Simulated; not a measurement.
**CsAgMoO4 (built on the sites of a database entry of CsLiMoO4): converging a phonon calculation**

Aim: how dense must the meshes and how high the cutoff be for the phonons of CsAgMoO4 (built on the sites of a database entry of CsLiMoO4)?

Calculated with an electronic-structure code; DFT PBEsol, scalar-relativistic, plane waves, PAW.

Most raw output is cut from this account.

The structure was built from a prototype and need not be the compound's stable phase.

**1. The starting structure**

Symmetry: F-43m, No. 216, cubic system. The conventional cell has a = 9.130 Å, b = 9.130 Å, c = 9.130 Å, α = 90.00°, β = 90.00°, γ = 90.00°. Nearest to Cs lie 12 O at 3.83 Å. Ag has 4 O at 2.19 Å nearest. Nearest to Mo lie 4 O at 1.77 Å. Nearest to O lie 1 Mo at 1.77 Å and 1 Ag at 2.19 Å and 3 Cs at 3.83 Å. Farther neighbours and most contacts between anions are not listed.

**2. Tight relaxation**

Phonons need a cell at rest on their own settings, so the relaxation is repeated with tight tolerances on forces and stress on the k mesh and occupations of the first response run.

input.yaml

```yaml
crystal:
  lattice:
    - [0.0, 4.5651414399, 4.5651414399]
    - [4.5651414399, 0.0, 4.5651414399]
    - [4.5651414399, 4.5651414399, 0.0]
  atoms:
    - { symbol: Cs, position: [0.75, 0.75, 0.75] }
    - { symbol: Ag, position: [0.5, 0.5, 0.5] }
    - { symbol: Mo, position: [0.25, 0.25, 0.25] }
    - { symbol: O, position: [0.9147950655, 0.3617349782, 0.3617349782] }
    - { symbol: O, position: [0.3617349782, 0.3617349782, 0.9147950655] }
    - { symbol: O, position: [0.3617349782, 0.9147950655, 0.3617349782] }
    - { symbol: O, position: [0.3617349782, 0.3617349782, 0.3617349782] }
kpoints:
  mp_grid: { grid: [4, 4, 4] }
hamiltonian:
  xc: pbesol
scf:
  occupations: { method: fixed }
output:
  forces: true
  stress: true
  eigenvalues: true
relax:
  adjacent_minimum: "off"
  f_tol: 0.001
  max_steps: 60
  cell: { stress_tol: 0.01 }
```

Started as:

```
> dft run input.yaml --threads 8 --pin off --max-ram 14336MiB --backend cpu --events-out ev --progress --plain --runs-dir out
```

Elapsed: 1.6 s, on 8 threads of Intel Xeon 6975P-C (Granite Rapids), shared host; peak memory 0.7 GiB; 9.8 s of CPU time.

Little changed from the start: no atom moved by 0.005 Å and no cell edge by 0.1 %.

Numbers from this step:

```yaml
pressure: 0.009123 GPa
gap_on_the_k_mesh: 2.875 eV
volume_per_atom: 27.20 Å³
direct_gap_on_mesh: 3.492 eV
```

The largest force component left is 0.66 meV/Å and the pressure is 0.009 GPa, within the tolerances set. The cell now holds 27.20 Å³/atom.

**3. Phonons on a q mesh**

Stability and thermal properties need the whole zone. Linear response on a 2×2×2 q mesh gives force constants as far as a supercell of that size would, and the tensors from the zone-centre run are typed in so that the long-range dipole term is interpolated apart.

input.yaml

```yaml
crystal:
  lattice:
    - [0.0, 4.5658374057, 4.5658374057]
    - [4.5658374057, 0.0, 4.5658374057]
    - [4.5658374057, 4.5658374057, 0.0]
  atoms:
    - { symbol: Cs, position: [0.75, 0.75, 0.75] }
    - { symbol: Ag, position: [0.5, 0.5, 0.5] }
    - { symbol: Mo, position: [0.25, 0.25, 0.25] }
    - { symbol: O, position: [0.9148221723, 0.3617259426, 0.3617259426] }
    - { symbol: O, position: [0.3617259426, 0.3617259426, 0.9148221723] }
    - { symbol: O, position: [0.3617259426, 0.9148221723, 0.3617259426] }
    - { symbol: O, position: [0.3617259426, 0.3617259426, 0.3617259426] }
kpoints:
  mp_grid: { grid: [4, 4, 4] }
hamiltonian:
  xc: pbesol
scf:
  occupations: { method: fixed }
output:
  eigenvalues: true
phonons:
  method: dfpt
  qmesh: [2, 2, 2]
  temperatures: { t_max: 1000, t_step: 50 }
  qpath:
    path:
      - [[0.0, 0.0, 0.0], [-0.5, -0.5, 0.0], [-0.375, -0.375, 0.25]]
      - [[-0.375, 0.0, 0.375], [0.0, 0.0, 0.0], [0.0, 0.0, 0.5], [-0.5, -0.25, 0.25], [-0.5, -0.5, 0.0]]
    npoints: 10
  non_analytic_term:
    high_frequency_dielectric_tensor: [[2.9373, 0.0, 0.0], [0.0, 2.9373, 0.0], [0.0, 0.0, 2.9373]]
    born_effective_charges:
      - { species: Cs, tensor: [[1.3153, 0.0, 0.0], [0.0, 1.3153, 0.0], [0.0, 0.0, 1.3153]] }
      - { species: Ag, tensor: [[1.1586, 0.0, 0.0], [0.0, 1.1586, 0.0], [0.0, 0.0, 1.1586]] }
      - { species: Mo, tensor: [[3.5619, 0.0, 0.0], [0.0, 3.5619, 0.0], [0.0, 0.0, 3.5619]] }
      - { species: O, tensor: [[-1.5089, 0.9646, 0.9646], [0.9646, -1.5089, -0.9646], [0.9646, -0.9646, -1.5089]] }
      - { species: O, tensor: [[-1.5089, -0.9646, 0.9646], [-0.9646, -1.5089, 0.9646], [0.9646, 0.9646, -1.5089]] }
      - { species: O, tensor: [[-1.5089, 0.9646, -0.9646], [0.9646, -1.5089, 0.9646], [-0.9646, 0.9646, -1.5089]] }
      - { species: O, tensor: [[-1.5089, -0.9646, -0.9646], [-0.9646, -1.5089, -0.9646], [-0.9646, -0.9646, -1.5089]] }
    source: "zone-centre run at this cell"
```

Wall time 35 s (8 threads); peak memory 1.5 GiB; 4 min of CPU time.

This step gave:

- sum-rule residual before enforcement: 2.43e-5 eV/Å²
- lowest frequency on the path: -102.4 cm⁻¹
- point group: -43m
- highest frequency on the path or at a solved wavevector: 921.4 cm⁻¹
- highest optical mode at the zone centre (no LO-TO term): 921.4 cm⁻¹
- lowest optical zone-centre mode: -102.0 cm⁻¹
- lowest mode on the q mesh (acoustic modes at Γ apart): -102.4 cm⁻¹

Frequencies (cm⁻¹) solved at each irreducible wavevector; negative means imaginary. Frequencies by wavevector, by row:

```tsv
q in reciprocal lattice units	star	mode 1	mode 2	mode 3	mode 4	mode 19	mode 20	mode 21
0 0 0	1	-102	-102	-102	-28	849.5	849.5	921.4
0 0 -0.5	4	-102.4	-88.7	-88.7	-28.4	850	910	918.9
0 -0.5 -0.5	3	-93.6	-93.6	-85.9	-43.1	850.7	912.4	916.1
```

Interpolated from a 2×2×2 q mesh, with the LO-TO term (at Γ the limit along the path; where Γ stands inside the path, tables give the limit on arrival). Phonon branches along the path, in cm⁻¹:

```tsv
point	branch 1	branch 2	branch 3	branch 4	branch 18	branch 19	branch 20	branch 21
Γ	-102	-102	-102	-28	850	850	906	921
halfway	-98	-98	-93	-38	850	850	908	921
X	-94	-94	-86	-43	851	851	912	916
halfway	-94	-92	-87	-42	851	852	912	915
U	-95	-89	-89	-39	850	854	911	914
jump to K	-95	-89	-89	-39	850	854	911	914
halfway	-99	-98	-91	-37	850	852	907	920
Γ	-102	-102	-102	-28	850	850	906	921
halfway	-102	-96	-96	-29	850	850	907	921
L	-102	-89	-89	-28	850	850	910	919
halfway	-98	-90	-88	-37	850	853	910	916
W	-91	-91	-90	-40	852	853	912	913
halfway	-93	-92	-87	-42	851	852	912	915
X	-94	-94	-86	-43	851	851	912	916
```

Symmetry leaves 3 wavevectors to solve. The lowest mode among them, the acoustic zeros apart, lies at q = (0, 0, -0.5) and is imaginary, 102.4i cm⁻¹, so the energy falls along it.

**4. Another k mesh, k-mesh 2×2×2**

The k mesh is changed to 2×2×2 on a small fixed q mesh, to find the coarsest that serves.

input.yaml, the sections that differ from step 3:

```yaml
kpoints:
  mp_grid: { grid: [2, 2, 2] }
phonons:
  method: dfpt
  dielectric: true
  rigid_motions: translations
  qmesh: [2, 2, 2]
  temperatures: { t_max: 1000, t_step: 50 }
  qpath:
    path:
      - [[0.0, 0.0, 0.0], [-0.5, -0.5, 0.0], [-0.375, -0.375, 0.25]]
      - [[-0.375, 0.0, 0.375], [0.0, 0.0, 0.0], [0.0, 0.0, 0.5], [-0.5, -0.25, 0.25], [-0.5, -0.5, 0.0]]
    npoints: 10
# crystal, hamiltonian, scf, output: as in step 3
```

It took 16 s on 8 threads; peak memory 1.8 GiB; 96 s of CPU time.

The run finished; it serves as a test, and its numbers are not taken as the result.

**5. Another k mesh**

The k mesh is changed to 4×4×4 on a small fixed q mesh, to find the coarsest that serves.

input.yaml: that of step 4 with these lines changed.

```diff
@@ -14,3 +14,3 @@
 kpoints:
-  mp_grid: { grid: [2, 2, 2] }
+  mp_grid: { grid: [4, 4, 4] }
 hamiltonian:
```

Wall time 40 s (8 threads); peak memory 1.5 GiB; 4.7 min of CPU time.

Frequencies (cm⁻¹) solved at each irreducible wavevector; negative means imaginary. Frequencies by wavevector, by row:

```tsv
q in reciprocal lattice units	star	mode 1	mode 2	mode 3	mode 4	mode 19	mode 20	mode 21
0 0 0	1	-102	-102	-102	-28	849.5	849.5	921.4
0 0 -0.5	4	-102.4	-88.7	-88.7	-28.4	850	910	918.9
0 -0.5 -0.5	3	-93.6	-93.6	-85.9	-43.1	850.7	912.4	916.1
```

The highest optical mode at the zone centre (no LO-TO term) is 921.4 cm⁻¹, +0.0 cm⁻¹ against the base run.

**6. Another k mesh, k-mesh 6×6×6**

The k mesh is changed to 6×6×6 on a small fixed q mesh, to find the coarsest that serves.

input.yaml: that of step 5 with these lines changed.

```diff
@@ -14,3 +14,3 @@
 kpoints:
-  mp_grid: { grid: [4, 4, 4] }
+  mp_grid: { grid: [6, 6, 6] }
 hamiltonian:
```

The job ended after 97 s (8 threads; peak memory 2.7 GiB).

Frequencies (cm⁻¹) solved at each irreducible wavevector; negative means imaginary. Frequencies by wavevector, by row:

```tsv
q in reciprocal lattice units	star	mode 1	mode 2	mode 3	mode 4	mode 19	mode 20	mode 21
0 0 0	1	-102.1	-102.1	-102.1	-28	849.5	849.5	921.4
0 0 -0.5	4	-102.5	-88.8	-88.8	-28.4	850	910	918.9
0 -0.5 -0.5	3	-93.7	-93.7	-86	-43.1	850.7	912.3	916.1
```

The highest optical mode at the zone centre (no LO-TO term) is 921.4 cm⁻¹, -0.0 cm⁻¹ against the base run.

**7. Another cutoff, cutoff 170 eV**

The cutoff is set to 170 eV on a small fixed q mesh.

input.yaml: that of step 6 with these lines changed.

```diff
@@ -14,3 +14,3 @@
 kpoints:
-  mp_grid: { grid: [6, 6, 6] }
+  mp_grid: { grid: [4, 4, 4] }
 hamiltonian:
@@ -23,4 +23,2 @@
   method: dfpt
-  dielectric: true
-  rigid_motions: translations
   qmesh: [2, 2, 2]
@@ -32 +30,3 @@
     npoints: 10
+basis:
+  ecutwfc: 170
```

Elapsed: 12 s, on 8 threads; peak memory 0.76 GiB.

The run finished; it serves as a test, and its numbers are not taken as the result.

**8. Another cutoff, cutoff 230 eV**

The cutoff is set to 230 eV on a small fixed q mesh.

input.yaml: that of step 7 with these lines changed.

```diff
@@ -31,2 +31,2 @@
 basis:
-  ecutwfc: 170
+  ecutwfc: 230
```

Wall time 16 s (8 threads); peak memory 0.9 GiB.

The run finished; it serves as a test, and its numbers are not taken as the result.

**9. Another cutoff, cutoff 290 eV**

The cutoff is set to 290 eV on a small fixed q mesh.

input.yaml: that of step 8 with these lines changed.

```diff
@@ -31,2 +31,2 @@
 basis:
-  ecutwfc: 230
+  ecutwfc: 290
```

Elapsed: 22 s, on 8 threads; peak memory 1.1 GiB.

The run finished; it serves as a test, and its numbers are not taken as the result.

**10. Another cutoff, cutoff 360 eV**

The cutoff is set to 360 eV on a small fixed q mesh.

input.yaml: that of step 9 with these lines changed.

```diff
@@ -31,2 +31,2 @@
 basis:
-  ecutwfc: 290
+  ecutwfc: 360
```

It took 29 s on 8 threads; peak memory 1.3 GiB.

The highest optical mode at the zone centre (no LO-TO term) is 921.0 cm⁻¹, -0.4 cm⁻¹ against the base run.

**11. Another cutoff, cutoff 550 eV**

The cutoff is set to 550 eV on a small fixed q mesh.

input.yaml: that of step 10 with these lines changed.

```diff
@@ -31,2 +31,2 @@
 basis:
-  ecutwfc: 360
+  ecutwfc: 550
```

Elapsed: 55 s, on 8 threads; peak memory 2 GiB; 6.5 min of CPU time.

The highest optical mode at the zone centre (no LO-TO term) is 921.5 cm⁻¹, +0.0 cm⁻¹ against the base run.

**12. Results**

| Property | Result |
| --- | --- |
| highest optical mode at the zone centre (no LO-TO term), k-mesh 2×2×2 | 924 cm⁻¹ |
| highest optical mode at the zone centre (no LO-TO term), k-mesh 4×4×4 | 921 cm⁻¹ |
| highest optical mode at the zone centre (no LO-TO term), k-mesh 6×6×6 | 921 cm⁻¹ |
| highest optical mode at the zone centre (no LO-TO term), cutoff 170 eV | 827 cm⁻¹ |
| highest optical mode at the zone centre (no LO-TO term), cutoff 230 eV | 950 cm⁻¹ |
| highest optical mode at the zone centre (no LO-TO term), cutoff 290 eV | 931 cm⁻¹ |
| highest optical mode at the zone centre (no LO-TO term), cutoff 360 eV | 921 cm⁻¹ |
| highest optical mode at the zone centre (no LO-TO term), cutoff 550 eV | 921 cm⁻¹ |

What this shows: The base run has imaginary modes (down to 102i cm⁻¹), and the series also tests whether they stay. Over the whole k mesh series, coarse runs included, the lowest mode on the q mesh (acoustic modes at Γ apart) runs from -103.3 to -102.4 cm⁻¹; from 4×4×4 on all solved modes stay within 0.1 cm⁻¹ of the finest run (6×6×6), against a tolerance of 9.2. Over the whole cutoff series, coarse runs included, the lowest mode on the q mesh (acoustic modes at Γ apart) runs from -222.0 to -95.7 cm⁻¹; from 360 eV on all solved modes stay within 2.0 cm⁻¹ of the finest run (550 eV), against a tolerance of 9.2. All runs share the cell relaxed at the base settings, which is not exactly at rest under another k mesh or cutoff. The program warns that the interpolation holds no quadrupole term, so branches close to Γ can be off in this crystal. Spin-orbit coupling is left out, which can matter for the heavy elements here. The starting cell was built on a prototype and not taken from a measurement, so the phase need not exist. These are harmonic frequencies at zero temperature: anharmonic shifts, linewidths and thermal expansion are left out.

[Logs are printed without paths, hosts, clocks, repeated set-up lines and the standing remarks that a program may print on its own settings, such as how far it seeks lower states.]

[Hosts, paths, dates, database ids (printed as entryN), source tags and the programs' standing remarks are cut or masked in the printed files.]
